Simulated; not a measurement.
The crystal is Ge7H2 (hydrogen-terminated (110) film, 7 layers).

The cell holds 18 atoms: 14 Ge and 4 H. Cell: a = 4.001 Å, b = 5.658 Å, c = 52.200 Å, α = 90.0°, β = 90.0°, γ = 90.0°. It derives from Ge. Vacuum lies along c.

```xyz
18
Lattice="4.0008 0.0000 0.0000 0.0000 5.6580 0.0000 0.0000 0.0000 52.2000" Properties=species:S:1:pos:R:3
Ge    0.0000    0.0166   20.1179
Ge    0.0000    4.2435   22.0938
Ge    2.0004    2.8290   22.0938
Ge    2.0004    1.3979   20.1179
Ge    0.0000   -0.0012   24.0948
Ge    0.0000    4.2448   26.1000
Ge    2.0004    2.8277   26.1000
Ge    2.0004    1.4157   24.0948
Ge    0.0000   -0.0012   28.1052
Ge    0.0000    4.2435   30.1062
Ge    2.0004    2.8290   30.1062
Ge    2.0004    1.4157   28.1052
Ge    0.0000    0.0166   32.0821
Ge    2.0004    1.3979   32.0821
H     0.0000    4.7734   18.8540
H     2.0004    2.2991   18.8540
H     0.0000    4.7734   33.3460
H     2.0004    2.2991   33.3460
```

The structure was relaxed with PBEsol (ions only). The runs that relaxed it are not among those shown.

Gaps computed with an electronic-structure code without a self-energy: PBEsol 0.48 eV and HSE06 1.19 eV.

Estimate the G0W0@PBEsol gap with 4×4×1 mesh, 1742 empty bands, screening to 75 eV, PAW set soft_1 files.

About 1.12 eV: on its mesh the run moves the gap from 0.47 eV by +0.65 eV. Among the scalar-relativistic levels given, HSE06 is nearest (+0.07 eV). Bands and cutoff are finite, so the gap is not at the basis limit. The miss can reach some tenths of an eV and take either sign; the mesh is an error of its own. In a film the band edges may be surface states, so its gap need not approach the bulk's. At these cutoffs the gaps of films stand short of the band limit, often by tenths of an eV, while the trend with thickness is less touched. In a film the band edges may be surface states, so its gap need not approach the bulk's. At these cutoffs the gaps of films stand short of the band limit, often by tenths of an eV, while the trend with thickness is less touched. The mesh in the plane is coarse for a sheet; gap and any exciton binding can still move on denser ones. The many-body steps are scalar-relativistic: spin-orbit coupling is not in them.

Wall times of the underlying runs (Ge7H2, 18 atoms, cutoff 420 eV), all on 1 × NVIDIA H100 80GB HBM3 (shared by up to 6 runs) with 3 threads of AMD EPYC 7R13 (Zen 3), shared host:

| run | level | k-mesh | empty bands | screening cutoff | frequencies | wall time |
| --- | --- | --- | --- | --- | --- | --- |
| SCF and bands | PBEsol | 6×4×1 | – | – | – | 15 s |
| G0W0 | PBEsol | 4×4×1 | 1742 | 75 eV | contour deformation | 4 min |
| SCF and bands | HSE06 | 6×4×1 | – | – | – | 4.5 min |

[Paths, hosts, dates, memory and timing lines, banners, echoed tables and standing remarks are left out of the program output.]

[Logs are printed without paths, hosts, clocks, repeated set-up lines and the standing remarks that a program may print on its own settings, such as how far it seeks lower states.]

[Runs of the session that timed out or met a known fault of the program may be left out.]

[Cells called generated may have been cut or substituted from an entry of the Crystallography Open Database or the Materials Project.]

[Hosts, paths, dates, database ids (printed as entryN), source tags and the programs' standing remarks are cut or masked in the printed files.]
